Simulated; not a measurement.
# The 1T-TaS2 monolayer between two gates, part 2 of 3

Aim: charge, voltage and capacitance of the 1T-TaS2 monolayer in a field-effect set-up.

Plane-wave DFT, PBEsol-D3(BJ), built-in PAW.

So far. Step 2 (Relaxing the slab): The lattice constant a goes from 3.340 to 3.301 Å.

## (3) Gated layer, added electrons 0, start network

The slab is cut off from its images along the normal. A charged sheet stands for each gate, the layer takes the opposite charge, and a barrier ahead of the sheet keeps electrons from leaking to it. The uncharged case sets the zero; a dense mesh is needed because few carriers fill a small part of the zone.

The cell differs from the one that the last finished run ended in (c 37.988 → 36.582 Å).

File input.yaml:

```yaml
crystal:
  lattice:
    - [3.3008467622, 0.0, 0.0]
    - [-1.6504233811, 2.8586171501, 0.0]
    - [0.0, 0.0, 36.5822831674]
  atoms:
    - { symbol: S, position: [0.6666666667, 0.3333333333, 0.4578719137] }
    - { symbol: Ta, position: [0.0, 0.0, 0.5] }
    - { symbol: S, position: [0.3333333333, 0.6666666667, 0.5421280863] }
  periodic: [true, true, false]
  symmetry: { detect: true }
kpoints:
  mp_grid: { grid: [48, 48, 1] }
  band_path:
    path: [[0, 0, 0], [0.5, 0, 0], [0.33333333, 0.33333333, 0], [0, 0, 0]]
    npoints: 16
hamiltonian:
  xc: pbesol
  dispersion: d3bj
scf:
  occupations: { method: fermi_dirac, width: 0.02585 }
  convergence: { dr2_threshold: 1.0e-10 }
output:
  forces: true
  eigenvalues: true
  dos: { projected: true, e_range: [-3, 3], de: 0.01 }
  write_potential: true
  write_density: true
  volumetric_format: npy
  elf: true
external_charges:
  - { charge: 0, barrier: 10, axis: 3, height: 22.832, sigma: 0.25 }
  - { charge: 0, barrier: 10, axis: 3, height: 13.75, sigma: 0.25 }
```

Run with:

```bash
$ dft run input.yaml --threads 4 --pin off --max-ram 6144MiB --backend cpu --events-out ev --progress --plain --runs-dir out
```

Numbers of over 12 decimals in the logs are rounded to 6 here.

Log:

```text
[...]
Crystal: 3 atoms, lattice volume = 345.185 Å³
Basis set: ecut = 420 eV, 6879 PW (Γ), exchange–correlation on 48×48×500 points (8 copies of the dense FFT grid, shifted against one another)
Bands: 17, of which v1, the nominal top of the filled ones, is band 13 counted from 1 (12 counted from 0)
Symmetry: 6 space group operations
k-points: 217 of 2304 (time reversal used)
[...]
SCF iter   1: F=—  HF=-11580.213160 eV  |F-HF|=—  |Δ(HF+E_count)|=         —  Δρ=2.72e-3  dr2=6.17e-2  ethr=1.77e-3  ⟨swp⟩=18.3  Hψ=44790  notcnv=0
[...]
SCF iter   8: F=-11580.205393 eV  HF=-11580.205393 eV  |F-HF|=1.66e-9  |Δ(HF+E_count)|=   8.67e-9  Δρ=7.93e-8  dr2=1.26e-11  ethr=1.00e-12  ⟨swp⟩=18.1  Hψ=39339  notcnv=0
SCF 1 converged in 8 iterations: F = -11580.205393 eV  dr2 = 1.26e-11
[...]
NSCF: frozen V_eff on 49 k-points
SCF converged after 8 iterations
Free energy (F): -11580.205393 eV
[...]
Internal energy: -11580.202541 eV  (E = F + TS)
E sigma→0 (E₀):  -11580.203967 eV
Entropy (-TS):   -0.002852 eV (-0.951 meV/atom)
Fermi energy:    -5.037650 eV
[...]
--- Forces (eV/Å), atoms and charges each counted from 1 ---
  atom   1  S      0.00000000     0.00000000     0.00959849
  atom   2  Ta     0.00000000     0.00000000    -0.00000000
  atom   3  S      0.00000000    -0.00000000    -0.00961372
  external charge   1     0.00000000     0.00000000     0.01695290
  external charge   2     0.00000000     0.00000000    -0.01693761
  max |Σ_I F_I| component, the external charges' with the atoms': 5.29e-8 eV/Å
--- Band table (eV; the first three rows and the last of 217) ---
  k-point 0: bands = [... 9 lower, -7.7326, -5.5645, -5.5645, -4.8412, -4.8412, -4.7237, -0.8713, -0.8713]
  k-point 1: bands = [... 9 lower, -7.7028, -5.6532, -5.6130, -4.8140, -4.7911, -4.6951, -0.9008, -0.8741]
  k-point 2: bands = [... 9 lower, -7.6252, -5.8664, -5.7303, -4.8055, -4.6692, -4.5873, -0.9808, -0.8819]
  k-point 216: bands = [... 9 lower, -8.6565, -8.6565, -8.5272, -3.4159, -3.3500, -3.3500, -0.4573, -0.4573]
```

It took 23 s on 4 threads of Intel Xeon 6975P-C (Granite Rapids), shared host; peak memory 1.5 GiB; 91 s of CPU time.

The column dr2 measures how far the density is from self-consistency, as an energy; F and HF (Harris–Foulkes) agree once it is small.

This step gave:

| Quantity | Value |
| --- | --- |
| energy at zero smearing | -11580.2040 eV |
| potential beyond the upper barrier and gate, less the barrier, from the Fermi level | 5.038 eV |

Running mean over a fixed 2.8 Å (it still follows the layers) of the planar mean; beyond a gate it holds the 10 eV model barrier. Electron's electrostatic potential energy less the Fermi level against z:

```
z (Å)  electron's electrostatic potential energy less the Fermi level (eV)
    4                                                                 15.0
    5                                                                 15.0
    6                                                                 15.0
    7                                                                 15.0
    8                                                                 15.0
    9                                                                 15.0
   10                                                                 15.0
   11                                                                 15.0
   12                                                                 15.0
   13                                                                 12.7
   14                                                                 9.08
   15                                                                 4.17
   16                                                               -0.936
   17                                                                -7.12
   18                                                                -10.4
   19                                                                -10.1
   20                                                                -4.02
   21                                                                0.975
   22                                                                 6.61
   23                                                                 10.6
   24                                                                 14.1
   25                                                                 15.0
   26                                                                 15.0
   27                                                                 15.0
   28                                                                 15.0
   29                                                                 15.0
   30                                                                 15.0
   31                                                                 15.0
   32                                                                 15.0
   33                                                                 15.0
```

The density of states has structure finer than the step of the table below, so its rows give means over 0.1 eV, whole bins alone (the curve runs from -3 to 1.99 eV). Peaks (eV: height): -2.80: 8.30, -2.08: 3.39, -1.90: 2.72, 0.22: 3.71, 0.86: 2.54.

The density of states by energy, zero at the Fermi level; means over each step:

```
energy (eV)  density of states (states/eV a cell)
       -2.9                                  1.99
       -2.8                                  5.37
       -2.7                                  2.33
       -2.6                                  2.12
       -2.5                                  2.10
       -2.4                                  2.05
       -2.3                                  2.28
       -2.2                                  2.20
       -2.1                                  2.63
       -2.0                                  1.99
       -1.9                                  2.37
       -1.8                                  1.62
       -1.7                                 0.692
       -1.6                                 0.481
       -1.5                                 0.388
       -1.4                                 0.333
       -1.3                                 0.293
       -1.2                                 0.447
       -1.1                                 0.762
       -1.0                                 0.804
       -0.9                                 0.837
       -0.8                                 0.868
       -0.7                                 0.894
       -0.6                                 0.922
       -0.5                                 0.876
       -0.4                                 0.928
       -0.3                                 0.996
       -0.2                                  1.08
       -0.1                                  1.18
        0.0                                  1.33
        0.1                                  1.60
        0.2                                  2.62
        0.3                                  1.11
        0.4                                 0.925
        0.5                                 0.878
        0.6                                 0.865
        0.7                                 0.876
        0.8                                  1.20
        0.9                                  2.14
        1.0                                  1.73
        1.1                                  1.62
        1.2                                  1.60
        1.3                                  1.51
        1.4                                  1.49
        1.5                                  1.48
        1.6                                  1.43
        1.7                                  1.50
        1.8                                  1.41
        1.9                                  1.45
```

Projected DOS per atom over height of the atomic layer and energy from the Fermi level. Layers: S Ta S from below.

Ten even steps from '_' (0.10 states/eV) to '@' (1.32 states/eV), each cell a mean:
```
__##__
__##__
..##..
..##..
::%%::
__==__
__--__
__%%__
..##..
__==__
__--__
__--__
__::__
__::__
______
______
--__--
##..##
##..##
**..**
##..##
@@::@@
```
Columns: height of the atomic layer (Å) from 16.8 to 19.8; rows upwards: energy from the Fermi level (eV) from -2.98 to 1.97.

The electronic bands at the labelled points (eV, zero at the Fermi level):

```
  point  band 9  band 10  band 11  band 12  band 13  band 14  band 15  band 16
      Γ   -3.74    -2.69    -0.53    -0.53     0.20     0.20     0.31     4.17
halfway   -4.15    -3.53    -2.12    -1.86    -0.57     1.69     1.81     3.73
      M   -4.43    -3.83    -2.80    -1.80    -1.21     2.79     3.38     4.73
halfway   -4.26    -3.88    -3.50    -2.88     0.09     2.42     2.79     3.96
      K   -5.37    -3.62    -3.62    -3.49     1.62     1.69     1.69     4.58
halfway   -4.59    -3.28    -3.19    -2.01     0.33     0.82     2.54     3.48
      Γ   -3.74    -2.69    -0.53    -0.53     0.20     0.20     0.31     4.17
```

Valence density in the ca plane at fractional y = 0.000, with atoms of Ta within 0.2 Å of it. It is the smooth field of the valence electrons, not physical close to the nuclei.

Values in e/Å³, 5 rows by 16 columns, each cell a mean:
```
0.0 0.0 0.0 0.0 0.0 0.0 0.0 0.2 2.4 2.4 0.2 0.0 0.0 0.0 0.0 0.0
0.0 0.0 0.0 0.0 0.0 0.0 0.1 0.4 0.5 0.5 0.4 0.1 0.0 0.0 0.0 0.0
0.0 0.0 0.0 0.0 0.0 0.0 0.1 0.5 0.3 0.3 0.5 0.1 0.0 0.0 0.0 0.0
0.0 0.0 0.0 0.0 0.0 0.0 0.1 0.3 0.9 0.9 0.3 0.1 0.0 0.0 0.0 0.0
0.0 0.0 0.0 0.0 0.0 0.0 0.0 0.2 2.9 2.9 0.2 0.0 0.0 0.0 0.0 0.0
```
Columns run along c (16.0 Å, from fractional 0.26 to 0.70 of the cell), rows up along a (3.3 Å). Atoms in or near the plane, at fractional coordinates: Ta at (0.50, 0.00).

ELF in the ca plane at fractional y = 0.000, with atoms of Ta within 0.2 Å of it. It is the smooth field of the valence electrons, not physical close to the nuclei.

Ten even steps from '0' (0.00) to '9' (0.78), each cell a mean:
```
00000000000000000001215856822210000000000000
00000000000000000124543688534431000000000000
00000000000000002468874232368875310000000000
00000000000000014799997423689998520000000000
00000000000000014799998534699998631000000000
00000000000000013589986322479987410000000000
00000000000000001246753465346653100000000000
00000000000000000012324888723320000000000000
00000000000000000001116714831100000000000000
```
Columns run along c (16.0 Å, from fractional 0.26 to 0.70 of the cell), rows up along a (3.3 Å). Atoms in or near the plane, at fractional coordinates: Ta at (0.50, 0.00).

Electrostatic potential energy in the ca plane at fractional y = 0.000, with atoms of Ta within 0.2 Å of it. With pseudopotentials it is smooth inside the atoms' cores, unlike the true potential.

Values in eV, 5 rows by 16 columns, each cell a mean:
```
 10  10  10  10   5   0  -1  -5 -34 -34  -5  -1   0   5  10  10
 10  10  10  10   5   0  -2  -7 -14 -14  -7  -2   0   5  10  10
 10  10  10  10   5   0  -3  -9  -6  -6  -9  -3   0   5  10  10
 10  10  10  10   5   0  -1  -6 -20 -20  -6  -1   0   5  10  10
 10  10  10  10   5   0  -1  -6 -37 -37  -6  -1   0   5  10  10
```
Columns run along c (16.0 Å, from fractional 0.26 to 0.70 of the cell; values clipped at the 3rd and 97th percentile), rows up along a (3.3 Å). Atoms in or near the plane, at fractional coordinates: Ta at (0.50, 0.00).

There is no gap.

## (4) Gated layer, added electrons 0.5×10¹³ per cm², start atoms

input.yaml, the sections that differ from step 3:

```yaml
total_charge: -0.004718
kpoints:
  mp_grid: { grid: [48, 48, 1] }
output:
  forces: true
  eigenvalues: true
  write_potential: true
  write_density: true
  volumetric_format: npy
external_charges:
  - { charge: 0, barrier: 10, axis: 3, height: 22.832, sigma: 0.25 }
  - { charge: 0.002359, axis: 3, height: 24.332, sigma: 0.42 }
  - { charge: 0, barrier: 10, axis: 3, height: 13.75, sigma: 0.25 }
  - { charge: 0.002359, axis: 3, height: 12.25, sigma: 0.42 }
# crystal, hamiltonian, scf: as in step 3
```

Log:

```text
[...]
Crystal: 3 atoms, lattice volume = 345.185 Å³
Basis set: ecut = 420 eV, 6879 PW (Γ), exchange–correlation on 48×48×500 points (8 copies of the dense FFT grid, shifted against one another)
Bands: 17, of which v1, the nominal top of the filled ones, is band 13 counted from 1 (12 counted from 0)
Symmetry: 6 space group operations
k-points: 217 of 2304 (time reversal used)
[...]
SCF iter   1: F=—  HF=-11580.760067 eV  |F-HF|=—  |Δ(HF+E_count)|=         —  Δρ=1.92e-2  dr2=1.61e0  ethr=3.10e-3  ⟨swp⟩=18.6  Hψ=45320  notcnv=0
[...]
SCF iter  10: F=-11580.228805 eV  HF=-11580.228805 eV  |F-HF|=4.97e-10  |Δ(HF+E_count)|=   6.54e-9  Δρ=5.83e-8  dr2=1.13e-11  ethr=1.00e-12  ⟨swp⟩=19.3  Hψ=40915  notcnv=0
SCF 1 converged in 10 iterations: F = -11580.228805 eV  dr2 = 1.13e-11
[...]
SCF converged after 10 iterations
Free energy (F): -11580.228805 eV
[...]
Internal energy: -11580.225946 eV  (E = F + TS)
E sigma→0 (E₀):  -11580.227375 eV
Entropy (-TS):   -0.002859 eV (-0.953 meV/atom)
Fermi energy:    -4.875998 eV
[...]
--- Forces (eV/Å), atoms and charges each counted from 1 ---
  atom   1  S     -0.00000000     0.00000000     0.00767884
  atom   2  Ta    -0.00000000     0.00000000    -0.00000105
  atom   3  S     -0.00000000     0.00000000    -0.00769269
  external charge   1     0.00000000     0.00000000     0.01726304
  external charge   2     0.00000000     0.00000000    -0.00005328
  external charge   3     0.00000000     0.00000000    -0.01724753
  external charge   4     0.00000000     0.00000000     0.00005328
  max |Σ_I F_I| component, the external charges' with the atoms': 5.99e-7 eV/Å
--- Band table (eV; the first three rows and the last of 217) ---
  k-point 0: bands = [... 9 lower, -7.5805, -5.4066, -5.4066, -4.6809, -4.6809, -4.5685, -0.7134, -0.7134]
  k-point 1: bands = [... 9 lower, -7.5506, -5.4953, -5.4550, -4.6542, -4.6309, -4.5396, -0.7429, -0.7162]
  k-point 2: bands = [... 9 lower, -7.4726, -5.7083, -5.5720, -4.6470, -4.5092, -4.4307, -0.8231, -0.7240]
  k-point 216: bands = [... 9 lower, -8.5010, -8.5010, -8.3704, -3.2555, -3.1923, -3.1923, -0.3014, -0.3014]
```

Run time: 23 s. Hardware: 4 threads; peak memory 1.5 GiB.

Numbers from this step:

```yaml
energy_at_zero_smearing: -11580.2274 eV
potential_beyond_the_upper_barrier_and_gate_less_the_barrier_from_the_fermi_level: 4.876 eV
```

Against the uncharged case this takes +0.16 V.

## (5) Gated layer, added electrons -0.5×10¹³ per cm², start atoms

input.yaml, the sections that differ from step 4:

```yaml
total_charge: 0.004718
external_charges:
  - { charge: 0, barrier: 10, axis: 3, height: 22.832, sigma: 0.25 }
  - { charge: -0.002359, axis: 3, height: 24.332, sigma: 0.42 }
  - { charge: 0, barrier: 10, axis: 3, height: 13.75, sigma: 0.25 }
  - { charge: -0.002359, axis: 3, height: 12.25, sigma: 0.42 }
# crystal, kpoints, hamiltonian, scf, output: as in step 4
```

Log:

```text
[...]
Crystal: 3 atoms, lattice volume = 345.185 Å³
Basis set: ecut = 420 eV, 6879 PW (Γ), exchange–correlation on 48×48×500 points (8 copies of the dense FFT grid, shifted against one another)
Bands: 17, of which v1, the nominal top of the filled ones, is band 12 counted from 1 (11 counted from 0)
Symmetry: 6 space group operations
k-points: 217 of 2304 (time reversal used)
[...]
--- Band table (eV; the first three rows and the last of 217) ---
  k-point 0: bands = [... 8 lower, -8.9375, -7.8848, -5.7225, -5.7225, -5.0017, -5.0017, -4.8790, -1.0294, ... 1 higher]
  k-point 1: bands = [... 8 lower, -8.9337, -7.8553, -5.8114, -5.7711, -4.9741, -4.9515, -4.8507, -1.0588, ... 1 higher]
  k-point 2: bands = [... 8 lower, -8.9226, -7.7780, -6.0248, -5.8887, -4.9643, -4.8293, -4.7440, -1.1386, ... 1 higher]
  k-point 216: bands = [... 8 lower, -10.5653, -8.8123, -8.8123, -8.6843, -3.5764, -3.5079, -3.5079, -0.6134, ... 1 higher]
[key lines of the parts left out:]
SCF converged after 10 iterations
Free energy (F): -11580.181269 eV
Fermi energy:    -5.199473 eV
```

Wall time 25 s (4 threads); peak memory 1.4 GiB; 97 s of CPU time.

Against the uncharged case this takes -0.16 V.

## (6) Gated layer, added electrons 2×10¹³ per cm², start atoms

input.yaml, the sections that differ from step 5:

```yaml
total_charge: -0.018872
external_charges:
  - { charge: 0, barrier: 10, axis: 3, height: 22.832, sigma: 0.25 }
  - { charge: 0.009436, axis: 3, height: 24.332, sigma: 0.42 }
  - { charge: 0, barrier: 10, axis: 3, height: 13.75, sigma: 0.25 }
  - { charge: 0.009436, axis: 3, height: 12.25, sigma: 0.42 }
# crystal, kpoints, hamiltonian, scf, output: as in step 5
```

Log:

```text
[...]
Crystal: 3 atoms, lattice volume = 345.185 Å³
Basis set: ecut = 420 eV, 6879 PW (Γ), exchange–correlation on 48×48×500 points (8 copies of the dense FFT grid, shifted against one another)
Bands: 17, of which v1, the nominal top of the filled ones, is band 13 counted from 1 (12 counted from 0)
Symmetry: 6 space group operations
k-points: 217 of 2304 (time reversal used)
[...]
--- Band table (eV; the first three rows and the last of 217) ---
  k-point 0: bands = [... 9 lower, -7.1254, -4.9340, -4.9340, -4.2007, -4.2007, -4.1042, -0.2406, -0.2406]
  k-point 1: bands = [... 9 lower, -7.0949, -5.0223, -4.9819, -4.1757, -4.1512, -4.0740, -0.2703, -0.2434]
  k-point 2: bands = [... 9 lower, -7.0157, -5.2347, -5.0983, -4.1727, -4.0302, -3.9618, -0.3511, -0.2512]
  k-point 216: bands = [... 9 lower, -8.0351, -8.0351, -7.9007, -2.7753, -2.7200, -2.7200, 0.1652, 0.1652]
[key lines of the parts left out:]
SCF converged after 10 iterations
Free energy (F): -11580.294772 eV
Fermi energy:    -4.392051 eV
```

The job ended after 24 s (4 threads; peak memory 1.4 GiB; 94 s of CPU time).

Against the uncharged case this takes +0.65 V.

## (7) Gated layer, added electrons -2×10¹³ per cm², start atoms

input.yaml, the sections that differ from step 6:

```yaml
total_charge: 0.018872
external_charges:
  - { charge: 0, barrier: 10, axis: 3, height: 22.832, sigma: 0.25 }
  - { charge: -0.009436, axis: 3, height: 24.332, sigma: 0.42 }
  - { charge: 0, barrier: 10, axis: 3, height: 13.75, sigma: 0.25 }
  - { charge: -0.009436, axis: 3, height: 12.25, sigma: 0.42 }
# crystal, kpoints, hamiltonian, scf, output: as in step 6
```

Log:

```text
[...]
Crystal: 3 atoms, lattice volume = 345.185 Å³
Basis set: ecut = 420 eV, 6879 PW (Γ), exchange–correlation on 48×48×500 points (8 copies of the dense FFT grid, shifted against one another)
Bands: 17, of which v1, the nominal top of the filled ones, is band 12 counted from 1 (11 counted from 0)
Symmetry: 6 space group operations
k-points: 217 of 2304 (time reversal used)
[...]
--- Band table (eV; the first three rows and the last of 217) ---
  k-point 0: bands = [... 8 lower, -9.4173, -8.3425, -6.1975, -6.1975, -5.4842, -5.4842, -5.3461, -1.5046, ... 1 higher]
  k-point 1: bands = [... 8 lower, -9.4135, -8.3134, -6.2868, -6.2466, -5.4552, -5.4335, -5.3186, -1.5338, ... 1 higher]
  k-point 2: bands = [... 8 lower, -9.4024, -8.2373, -6.5007, -6.3648, -5.4417, -5.3106, -5.2148, -1.6130, ... 1 higher]
  k-point 216: bands = [... 8 lower, -11.0414, -9.2804, -9.2804, -9.1562, -4.0589, -3.9825, -3.9825, -1.0826, ... 1 higher]
[key lines of the parts left out:]
SCF converged after 10 iterations
Free energy (F): -11580.104615 eV
Fermi energy:    -5.685804 eV
```

Wall time 24 s (4 threads); peak memory 1.4 GiB.

Against the uncharged case this takes -0.65 V.

[end of part 2 of 3]

[Logs are printed without paths, hosts, clocks, repeated set-up lines and the standing remarks that a program may print on its own settings, such as how far it seeks lower states.]

[Hosts, paths, dates, database ids (printed as entryN), source tags and the programs' standing remarks are cut or masked in the printed files.]

[Maps of the electrostatic potential energy from the program leave out the sawtooth potential of an applied field or a dipole correction, so their vacuum need not be flat; planar profiles and work functions include it.]
